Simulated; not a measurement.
## λ, α²F and ρ(T) of MnRe2 in the C11b ordering

It takes space group I4/mmm (No. 139, tetragonal). The conventional cell has a = 3.082 Å, b = 3.082 Å, c = 8.935 Å, α = 90.00°, β = 90.00°, γ = 90.00°. Nearest to Mn lie 8 Re at 2.63 Å. Nearest to Re lie 4 Mn at 2.63 Å and 4 Re at 2.65 Å. Farther neighbours are not listed.

| Quantity | Value |
| --- | --- |
| method | DFT PBE, scalar-relativistic, plane waves, PAW |
| program | unnamed code |
| settings of one run | cutoff 420 eV, 8×8×8 k-mesh, Gaussian occupations, smearing width 0.15 eV, collinear spin, 12×12×12 scattering mesh, 2×2×2 q-mesh, starting moments 2.89 0 0 μB |
| cost | 8 runs, 15 min in all on 4 threads of Arm Neoverse V2, shared host (the runs of this entry) |
| notes | The structure was built from a prototype and need not be the compound’s stable phase. The run is spin-polarised, with a total moment of 2.88 μB a cell (absolute 3.01). The program’s warnings: phonon interpolation lacks quadrupole term. The resistivity is not converged: the component that moves most changes by 18 % between the two finest meshes at 300 K. No spin–orbit coupling, which matters for Re. The structure is a hand-built model. In the run quoted no mode is imaginary at the wavevectors of the 2×2×2 mesh; wavevectors off that mesh are interpolated. Only scattering by harmonic phonons counts; impurities, grain boundaries, magnons and spin disorder and thermal expansion are left out. The magnetic order is the one started from and need not be the ground state. The structure was built by hand as an ordered model, and its stability against other phases was not tested. |
| run | PBE, q 2×2×2, k 8×8×8, scattering 12×12×12 |
| coupling constant λ | spin up: 1.49; spin down: 0.663 |
| log mean phonon energy ħω_log | spin up: 12.2 meV; spin down: 14.9 meV |
| states at the Fermi level | spin up: 1.84 states/eV/spin/cell; spin down: 0.958 states/eV/spin/cell |
| resistivity at 300 K | 31.9, 31.9, 35.3 μΩ cm (xx, yy, zz) |
| Drude plasma energy | spin up: 3.42, 3.42, 3.10 eV (xx, yy, zz); spin down: 4.27, 4.27, 4.17 eV (xx, yy, zz) |
| resistivity times mean free path | 7.82, 7.82, 8.15 × 10⁻¹⁶ Ω m² (xx, yy, zz) |
| Hall coefficient at 300 K | 21, 21, 9.5 (field along x, y, z) × 10⁻¹¹ m³/C |
| change between its two finest scattering meshes | λ 5 %, resistivity at 300 K 18 % |
| time of that run | 6.7 min |

On the last rung that gave a resistivity at the base settings (q 2×2×2, k 8×8×8, scattering 12×12×12), MnRe2 in the C11b ordering has λ = 1.2 and a phonon-limited resistivity of 33.1 μΩ cm at 300 K. The coupling is strong (λ = 1.2), so phonons raise the electrons' mass at the Fermi surface by about 120 % in the mean of the spin channels, weighted by their densities of states.

[Hosts, paths, dates, database ids (printed as entryN), source tags and the programs' standing remarks are cut or masked in the printed files.]
